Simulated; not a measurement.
**What other settings do to the phonons of Zr2CF2 monolayer**

Wanted: the effect of changed and faulty phonon settings on Zr2CF2 monolayer.

Method: DFT PBE, scalar-relativistic, plane waves, PAW.

## 1. The structure

The cell holds 5 atoms: 1 C, 2 Zr and 2 F. Cell: a = 3.304 Å, b = 3.304 Å, c = 33.200 Å, α = 90.0°, β = 90.0°, γ = 120.0°. Vacuum lies along c.

## 2. Phonons on a q mesh

The cell comes from relaxations at this level that are not shown. Stability and thermal properties need the whole zone. Linear response on a 6×6×1 q mesh gives force constants as far as a supercell of that size would.

input.yaml reads:

```yaml
crystal:
  lattice:
    - [3.3040257097, 0.0, 0.0]
    - [-1.6520128549, 2.8613701994, 0.0]
    - [0.0, 0.0, 33.2]
  atoms:
    - { symbol: C, position: [0.0, 0.0, 0.3012048193] }
    - { symbol: Zr, position: [0.3333333333, 0.6666666667, 0.3382742812] }
    - { symbol: Zr, position: [0.6666666667, 0.3333333333, 0.2641353574] }
    - { symbol: F, position: [0.6666666667, 0.3333333333, 0.3783852582] }
    - { symbol: F, position: [0.3333333333, 0.6666666667, 0.2240243804] }
  periodic: [true, true, false]
kpoints:
  mp_grid: { grid: [12, 12, 1] }
hamiltonian:
  xc: pbe
scf:
  occupations: { method: methfessel_paxton, width: 0.15 }
output:
  eigenvalues: true
phonons:
  method: dfpt
  qmesh: [6, 6, 1]
  temperatures: { t_max: 1000, t_step: 50 }
  qpath:
    path:
      - [0.0, 0.0, 0.0]
      - [0.5, 0.0, 0.0]
      - [0.33333333, 0.33333333, 0.0]
      - [0.0, 0.0, 0.0]
    npoints: 10
```

On the command line:

```console
dft run input.yaml --threads 8 --pin off --max-ram 14336MiB --backend cpu --events-out ev --progress --plain --runs-dir out
```

Numbers of over 12 decimals in the logs are rounded to 6 here.

Log:

```text
Warning: crystal.symmetry: narrowed to the stabiliser of the run's FFT grids — unitary ops 12 → 6. A phonons.method: dfpt run fills in the rows of the dynamical matrix that it does not solve by its symmetry operations, which is exact only for operations that map its FFT grids onto themselves: filled in by any other, the frequencies could depend on the order in which like atoms are typed, or, by more than the grids' own error, on where the crystal sits among the grids' points. Excluded: 6 operations. The run can therefore solve more perturbations, solve them on more k-points, or both, and cost more. [rest of the remark cut]
Engine: dft, x86_64-unknown-linux-gnu
Pseudopotentials: kind: paw
Pseudopotential: C, paw, valence charge 4, recommended cutoff 420 eV (normal), C.paw
Pseudopotential: Zr, paw, valence charge 12, recommended cutoff 420 eV (normal), Zr.paw
Pseudopotential: F, paw, valence charge 7, recommended cutoff 420 eV (normal), F.paw
Functional definition: PBE
  parameter kappa = 0.804
  parameter beta = 0.066725
  exchange = pbe_x(kappa = kappa, mu = beta*pi^2/3)
  correlation = pbe_c(beta = beta)
Crystal: 5 atoms, lattice volume = 313.874 Å³
Basis set: ecut = 420 eV, 6243 PW (Γ), exchange–correlation on 48×48×450 points (8 copies of the dense FFT grid, shifted against one another)
Bands: 26, of which v1, the nominal top of the filled ones, is band 21 counted from 1 (20 counted from 0)
Symmetry: 12 space group operations
k-points: 19 of 144 (irreducible under 6 space group operations, time reversal used)
Non-local potential: C, projectors of the file, l = 0: 2, l = 1: 2, l = 2: 1
Non-local potential: Zr, projectors of the file, l = 0: 3, l = 1: 2, l = 2: 2, l = 3: 2
Non-local potential: F, projectors of the file, l = 0: 2, l = 1: 2, l = 2: 1
PAW form: soft (Blöchl's): semilocal exchange-correlation on the pseudo side does not see the compensation charge
PAW one-centre angular grid: C, 110 points (default); XC on 64 Gauss nodes
PAW one-centre angular grid: Zr, 590 points (default); XC on 64 Gauss nodes
PAW one-centre angular grid: F, 110 points (default); XC on 64 Gauss nodes
Initial density: superposition of atomic densities (neutral atoms: chi_scale 0, normalization atom), corrected by the library's trained network
Initial wavefunctions: pseudopotential atomic-orbital guess
Functional: x = pbe(κ = 0.804, μ = 0.219515), c = pbe(β = 0.066725)
SCF iter   1: F=—  HF=-10241.081486 eV  |F-HF|=—  |Δ(HF+E_count)|=         —  Δρ=2.94e-3  dr2=2.46e-2  ethr=1.77e-3  ⟨swp⟩=9.3  Hψ=3276  notcnv=0
preconditioner: auto → LDOS  [metal: Δε(μ)=0.068 eV  Ē_g=8.294 eV  σ=0.150 eV  W_gap=0.35  n_scr=20 (ndim 8)  ℏωp=9.8 eV  f_vac=0.767  D(μ)=1.51/eV (n_scr^D=8)  β→1.0]
SCF iter   2: F=—  HF=-10241.081451 eV  |F-HF|=—  |Δ(HF+E_count)|=   3.52e-5  S|Δr|=    0.00e0  Δρ=2.97e-3  dr2=1.81e-2  ethr=5.87e-5  ⟨swp⟩=3.9  Hψ=1430  notcnv=0  defer=5
SCF iter   3: F=—  HF=-10241.076685 eV  |F-HF|=—  |Δ(HF+E_count)|=   4.77e-3  S|Δr|=    0.00e0  Δρ=4.16e-4  dr2=5.19e-4  ethr=4.31e-5  ⟨swp⟩=2.6  Hψ=895  notcnv=0  defer=5
SCF iter   4: F=—  HF=-10241.076606 eV  |F-HF|=—  |Δ(HF+E_count)|=   7.87e-5  S|Δr|=    0.00e0  Δρ=7.32e-5  dr2=1.44e-5  ethr=1.24e-6  ⟨swp⟩=4.0  Hψ=1128  notcnv=0  defer=5
SCF iter   5: F=—  HF=-10241.076628 eV  |F-HF|=—  |Δ(HF+E_count)|=   2.25e-5  S|Δr|=    0.00e0  Δρ=3.25e-5  dr2=3.54e-6  ethr=3.43e-8  ⟨swp⟩=3.3  Hψ=1081  notcnv=0  defer=5
SCF iter   6: F=—  HF=-10241.076450 eV  |F-HF|=—  |Δ(HF+E_count)|=   1.78e-4  S|Δr|=    0.00e0  Δρ=8.23e-6  dr2=2.26e-7  ethr=8.42e-9  ⟨swp⟩=3.0  Hψ=899  notcnv=0  defer=3
SCF iter   7: F=—  HF=-10241.076451 eV  |F-HF|=—  |Δ(HF+E_count)|=   4.93e-7  S|Δr|=    0.00e0  Δρ=2.72e-6  dr2=3.50e-8  ethr=5.38e-10  ⟨swp⟩=3.3  Hψ=1137  notcnv=0  defer=1
SCF iter   8: F=—  HF=-10241.076451 eV  |F-HF|=—  |Δ(HF+E_count)|=   1.27e-8  S|Δr|=    0.00e0  Δρ=7.89e-7  dr2=1.25e-9  ethr=8.34e-11  ⟨swp⟩=3.3  Hψ=1076  notcnv=0  defer=1
SCF iter   9: F=—  HF=-10241.076451 eV  |F-HF|=—  |Δ(HF+E_count)|=   1.75e-8  S|Δr|=    0.00e0  Δρ=1.46e-7  dr2=3.50e-11  ethr=2.96e-12  ⟨swp⟩=3.6  Hψ=1192  notcnv=0
SCF iter  10: F=-10241.076451 eV  HF=-10241.076451 eV  |F-HF|=3.46e-11  |Δ(HF+E_count)|=   1.50e-9  S|Δr|=    0.00e0  Δρ=3.56e-8  dr2=2.60e-12  ethr=1.00e-12  ⟨swp⟩=16.1  Hψ=3950  notcnv=0
SCF 1 converged in 10 iterations: F = -10241.076451 eV  dr2 = 2.60e-12
  greatest PAW one-centre occupation: 0.996 electrons in one spin orbital (limit 2), on the Zr atom at site 2 (counted from 0), in its partial waves of l = 0
phonons: the bands overlap, so this run is a metal and interpolates without the dipole-dipole term. If the crystal is really an insulator or semiconductor, its LO-TO splitting is missing
NSCF: frozen V_eff on 19 k-points
NSCF: frozen V_eff on 43 k-points
DFPT response loops at q = (0, 0, 0) (fractional): preconditioner auto → none (partly filled bands, converged f_vac=0.770); β = 0.50; Broyden in place of MSR1
NSCF: frozen V_eff on 156 k-points
DFPT response loops at q = (0, 0.166667, 0) (fractional): mixed as the last ones told, above
NSCF: frozen V_eff on 156 k-points
DFPT response loops at q = (0, 0.333333, 0) (fractional): mixed as the last ones told, above
NSCF: frozen V_eff on 86 k-points
DFPT response loops at q = (0, -0.5, 0) (fractional): mixed as the last ones told, above
NSCF: frozen V_eff on 288 k-points
DFPT response loops at q = (0.166667, 0.166667, 0) (fractional): mixed as the last ones told, above
NSCF: frozen V_eff on 288 k-points
DFPT response loops at q = (0.166667, 0.333333, 0) (fractional): mixed as the last ones told, above
NSCF: frozen V_eff on 156 k-points
DFPT response loops at q = (0.333333, 0.333333, 0) (fractional): mixed as the last ones told, above
SCF converged after 10 iterations
Stability not checked: this state was not tested for a lower state beside it, because cold or Methfessel-Paxton smearing, or corrected tetrahedra, fill the levels in a way that the test cannot read (fill_not_monotonic; see scf.lower_state_search)
Free energy (F): -10241.076451 eV
Harris-Foulkes:  -10241.076451 eV  (|F-HF|=3.46e-11)
Internal energy: -10241.076278 eV  (E = F + TS)
E sigma→0 (E₀):  -10241.076407 eV
Entropy (-TS):   -0.000173 eV (-0.035 meV/atom)
Fermi energy:    -3.990922 eV
--- Per-component energies (eV) ---
  E_band       = -927.403353
  E_kinetic    = 1172.121363
  E_local      = -107402.425116  (includes V_loc(G=0)·N_el)
  E_nonlocal   = 330.854321
  E_hartree    = 52959.827724
  E_xc         = -534.140369
  E_vxc        = -650.184203  (∫ρ·V_xc dr)
  E_paw        = -6406.816385  (= ΣΔE_a)
  E_vpaw       = -297.429296  (= ΣTr[D̂ρ^β])
  E_aug_tail   = 0.004130  (compensation charges beyond the density's cutoff)
  E_ewald      = 49639.498054
  E_smearing   = -0.000173  (= −TS)
  E_closure    = -0.000000  (closes the sum)
  Σ components = -10241.076451   (vs F -10241.076451, Δ=0.00e0)
--- Band table (eV; the first three rows and the last of 19) ---
  k-point 0: bands = [... 17 lower, -8.2383, -7.0476, -7.0476, -3.8208, -3.8208, -3.5304, -2.1224, -1.7516, ... 1 higher]
  k-point 1: bands = [... 17 lower, -8.1691, -7.2344, -7.0638, -4.0659, -3.6753, -3.4712, -1.9677, -1.8433, ... 1 higher]
  k-point 2: bands = [... 17 lower, -8.0096, -7.6175, -7.0895, -4.6081, -3.2598, -3.2569, -1.9850, -1.9017, ... 1 higher]
  k-point 18: bands = [... 17 lower, -8.0601, -8.0601, -7.3378, -3.5683, -2.7882, -2.7882, -1.3708, -0.9219, ... 1 higher]
--- Phonons (Γ-DFPT): 10 representative perturbations + reference (Σ response iterations 47) ---
  ASR residual: 3.707e-5 → 0.000e0 eV/Å²; symmetrization residual: 2.135e-6 eV/Å²
  The last average, over the group as it would stand without the narrowing to the FFT grids, took up to 1.776e-6 eV/Å² of the zone centre's force constants
  ASR residual per site (eV/Å²): 3.71e-5 3.21e-6 3.11e-6 3.62e-5 3.27e-5
  Γ frequencies (cm⁻¹): 0.00 0.00 0.00 162.33 162.33 214.18 214.18 228.58 228.58 233.84 393.37 407.94 582.20 624.99 624.99
--- Phonons (arbitrary-q DFPT): 7 irreducible q on the 6×6×1 mesh ---
  q = [0.0000, 0.0000, 0.0000] (star 1, of the zone-centre solve; hermiticity 1.83e-7, symmetrization 3.38e-11, taken by the last average 7.61e-8): -0.00 0.00 0.00 162.33 162.33 214.18 214.18 228.58 228.58 233.84 393.37 407.94 582.20 624.99 624.99
  q = [0.0000, 0.1667, 0.0000] (star 6, 15 solved perturbations on 78 of 144 k-point pairs; hermiticity 2.60e-7, symmetrization 8.61e-11, taken by the last average 6.81e-7): 45.25 72.48 119.10 165.75 181.77 219.33 221.20 223.06 227.70 242.46 369.95 382.99 579.63 628.96 631.59
  q = [0.0000, 0.3333, 0.0000] (star 6, 15 solved perturbations on 78 of 144 k-point pairs; hermiticity 3.38e-7, symmetrization 1.77e-10, taken by the last average 1.51e-7): 126.98 137.96 174.17 186.69 207.43 217.93 218.58 224.13 237.61 241.64 343.55 349.63 568.33 613.02 625.79
  q = [0.0000, -0.5000, 0.0000] (star 3, 15 solved perturbations on 43 of 144 k-point pairs; hermiticity 2.98e-6, symmetrization 1.34e-6, taken by the last average 1.65e-7): 55.69 161.66 179.03 180.11 195.47 211.54 215.86 222.13 227.45 237.03 328.90 340.66 567.97 577.90 610.11
  q = [0.1667, 0.1667, 0.0000] (star 6, 10 solved perturbations in 1110 linear systems a pass and spin channel, the states on 144 of 144 k-point pairs; hermiticity 2.97e-7, symmetrization 9.19e-11, taken by the last average 1.88e-7): 100.40 126.35 173.79 181.71 195.68 212.51 220.41 222.37 234.65 247.47 350.54 353.88 570.42 617.07 620.18
  q = [0.1667, 0.3333, 0.0000] (star 12, 15 solved perturbations on 144 of 144 k-point pairs: no pair is spared here; hermiticity 3.51e-7, symmetrization 0.00e0, taken by the last average 1.75e-7): 157.70 169.00 174.90 186.71 208.06 211.70 217.39 219.04 230.09 233.69 327.07 335.69 562.65 591.32 612.98
  q = [0.3333, 0.3333, 0.0000] (star 2, 10 solved perturbations in 545 linear systems a pass and spin channel, the states on 78 of 144 k-point pairs; hermiticity 1.81e-7, symmetrization 1.25e-7, taken by the last average 1.38e-7): 140.30 178.78 178.78 182.60 203.76 203.76 214.20 220.93 226.90 226.90 322.90 322.90 558.72 590.04 590.04
  sum rule: each row above includes the acoustic sum rule's correction from the zone centre's row sums; it moved no ω² by more than (0.92 cm⁻¹)²
  mesh force constants: q→R imaginary residual 1.31e-16; ASR residual 3.707e-5 → 0.000e0 eV/Å²; symmetrization residual 1.066e-14 eV/Å²
  interpolated dispersion: 31 rows × 15 modes
  density of states and harmonic sums: on the 24×24×1 q-mesh, interpolated from the force constants of a 6×6×1 supercell (no non-analytic term)
  largest difference from the sums on the solved wave vectors: F 1.55e-2 eV, S 2.04e-5 and C_V 4.94e-6 eV/K
  zero-point energy: 0.272691 eV/cell   skipped modes (ω ≤ 0): 5, of them read as no rigid motion or as one in doubt: 2 (2.083e-2 modes/cell left out, lowest -6.28 cm⁻¹)   left out of the sums: 1.74e-3 of the cell's modes: C_V's classical limit lies that fraction below 3 k_B per atom; for a crystal, a wire or a layer, F and S can be off by more, and a phonons.interpolated_qmesh denser along its periods is the remedy for the sampling
```

The job ended after 17 min (8 threads of Intel Xeon 6975P-C (Granite Rapids), shared host; peak memory 3.4 GiB).

Numbers from this step:

* gap on the k-mesh: 0 eV
* sum-rule residual before enforcement: 3.71e-5 eV/Å²
* lowest frequency on the path: -6.741 cm⁻¹
* point group: -3m
* highest frequency on the path or at a solved wavevector: 631.6 cm⁻¹
* area per atom: 1.891 Å²
* highest optical mode at the zone centre (no LO-TO term): 625.0 cm⁻¹
* lowest optical zone-centre mode: 162.3 cm⁻¹
* lowest mode on the q mesh (acoustic modes at Γ apart): 45.25 cm⁻¹

Frequencies (cm⁻¹) solved at each irreducible wavevector; negative means imaginary. Frequencies by wavevector, by row:

```
q in reciprocal lattice units  star  mode 1  mode 2  mode 3  mode 4  mode 13  mode 14  mode 15
                        0 0 0     1       0       0       0   162.3    582.2      625      625
                   0 0.1667 0     6    45.2    72.5   119.1   165.8    579.6      629    631.6
                   0 0.3333 0     6     127     138   174.2   186.7    568.3      613    625.8
                     0 -0.5 0     3    55.7   161.7     179   180.1      568    577.9    610.1
              0.1667 0.1667 0     6   100.4   126.3   173.8   181.7    570.4    617.1    620.2
              0.1667 0.3333 0    12   157.7     169   174.9   186.7    562.6    591.3      613
              0.3333 0.3333 0     2   140.3   178.8   178.8   182.6    558.7      590      590
```

Symmetry leaves 7 wavevectors to solve. The lowest mode among them, the acoustic zeros apart, lies at q = (0, 0.167, 0) and is real, 45.2 cm⁻¹. Between them the interpolated path dips to 7i cm⁻¹.

## 3. Test: listed wavevectors

The change under test: listed wavevectors. Wavevectors can be solved one by one, with no interpolation.

input.yaml, as its differences from that of step 2:

```diff
@@ -22,10 +22,2 @@
   method: dfpt
-  qmesh: [6, 6, 1]
-  temperatures: { t_max: 1000, t_step: 50 }
-  qpath:
-    path:
-      - [0.0, 0.0, 0.0]
-      - [0.5, 0.0, 0.0]
-      - [0.33333333, 0.33333333, 0.0]
-      - [0.0, 0.0, 0.0]
-    npoints: 10
+  qpoints: [[0.5, 0, 0], [0.5, 0.5, 0], [0.25, 0, 0]]
```

Log:

```text
[...]
Crystal: 5 atoms, lattice volume = 313.874 Å³
Basis set: ecut = 420 eV, 6243 PW (Γ), exchange–correlation on 48×48×450 points (8 copies of the dense FFT grid, shifted against one another)
Bands: 26, of which v1, the nominal top of the filled ones, is band 21 counted from 1 (20 counted from 0)
Symmetry: 12 space group operations
k-points: 19 of 144 (irreducible under 6 space group operations, time reversal used)
[...]
SCF iter   1: F=—  HF=-10241.081486 eV  |F-HF|=—  |Δ(HF+E_count)|=         —  Δρ=2.94e-3  dr2=2.46e-2  ethr=1.77e-3  ⟨swp⟩=9.3  Hψ=3276  notcnv=0
[...]
SCF iter  10: F=-10241.076451 eV  HF=-10241.076451 eV  |F-HF|=3.46e-11  |Δ(HF+E_count)|=   1.50e-9  S|Δr|=    0.00e0  Δρ=3.56e-8  dr2=2.60e-12  ethr=1.00e-12  ⟨swp⟩=16.1  Hψ=3950  notcnv=0
SCF 1 converged in 10 iterations: F = -10241.076451 eV  dr2 = 2.60e-12
[...]
NSCF: frozen V_eff on 19 k-points
[...]
SCF converged after 10 iterations
[...]
Free energy (F): -10241.076451 eV
[...]
Internal energy: -10241.076278 eV  (E = F + TS)
E sigma→0 (E₀):  -10241.076407 eV
Entropy (-TS):   -0.000173 eV (-0.035 meV/atom)
Fermi energy:    -3.990922 eV
[...]
--- Band table (eV; the first three rows and the last of 19) ---
  k-point 0: bands = [... 17 lower, -8.2383, -7.0476, -7.0476, -3.8208, -3.8208, -3.5304, -2.1224, -1.7516, ... 1 higher]
  k-point 1: bands = [... 17 lower, -8.1691, -7.2344, -7.0638, -4.0659, -3.6753, -3.4712, -1.9677, -1.8433, ... 1 higher]
  k-point 2: bands = [... 17 lower, -8.0096, -7.6175, -7.0895, -4.6081, -3.2598, -3.2569, -1.9850, -1.9017, ... 1 higher]
  k-point 18: bands = [... 17 lower, -8.0601, -8.0601, -7.3378, -3.5683, -2.7882, -2.7882, -1.3708, -0.9219, ... 1 higher]
[...]
ASR residual: 3.707e-5 → 0.000e0 eV/Å²; symmetrization residual: 2.135e-6 eV/Å²
[...]
ASR residual per site (eV/Å²): 3.71e-5 3.21e-6 3.11e-6 3.62e-5 3.27e-5
[...]
non-analytic LO–TO correction: not included (Born effective charges unavailable; polar crystals: no LO–TO splitting at Γ)
--- Phonons (arbitrary-q DFPT): 3 explicit q-points ---
  q = [0.5, 0, 0] (10 solved perturbations in 585 linear systems a pass and spin channel, the states on 74 of 144 k-point pairs; hermiticity 2.55e-6, symmetrization 2.14e-6, taken by the last average 1.96e-7): 55.69 161.66 179.03 180.11 195.47 211.54 215.86 222.13 227.45 237.03 328.90 340.66 567.97 577.90 610.11
[...]
```

It took 5.5 min on 8 threads; peak memory 3.2 GiB; 32 min of CPU time.

Frequencies (cm⁻¹) solved at each listed wavevector; negative means imaginary. Points related by symmetry give equal rows. Frequencies by wavevector, by row:

```
q in reciprocal lattice units  mode 1  mode 2  mode 3  mode 4  mode 13  mode 14  mode 15
                      0.5 0 0    55.7   161.7     179   180.1      568    577.9    610.1
                    0.5 0.5 0    55.7   161.7     179   180.1      568    577.9    610.1
                     0.25 0 0    85.8   107.3   160.2   169.3    567.2      620    629.2
```

(Continued in part 2 of 2.)

[Logs are printed without paths, hosts, clocks, repeated set-up lines and the standing remarks that a program may print on its own settings, such as how far it seeks lower states.]

[Hosts, paths, dates, database ids (printed as entryN), source tags and the programs' standing remarks are cut or masked in the printed files.]
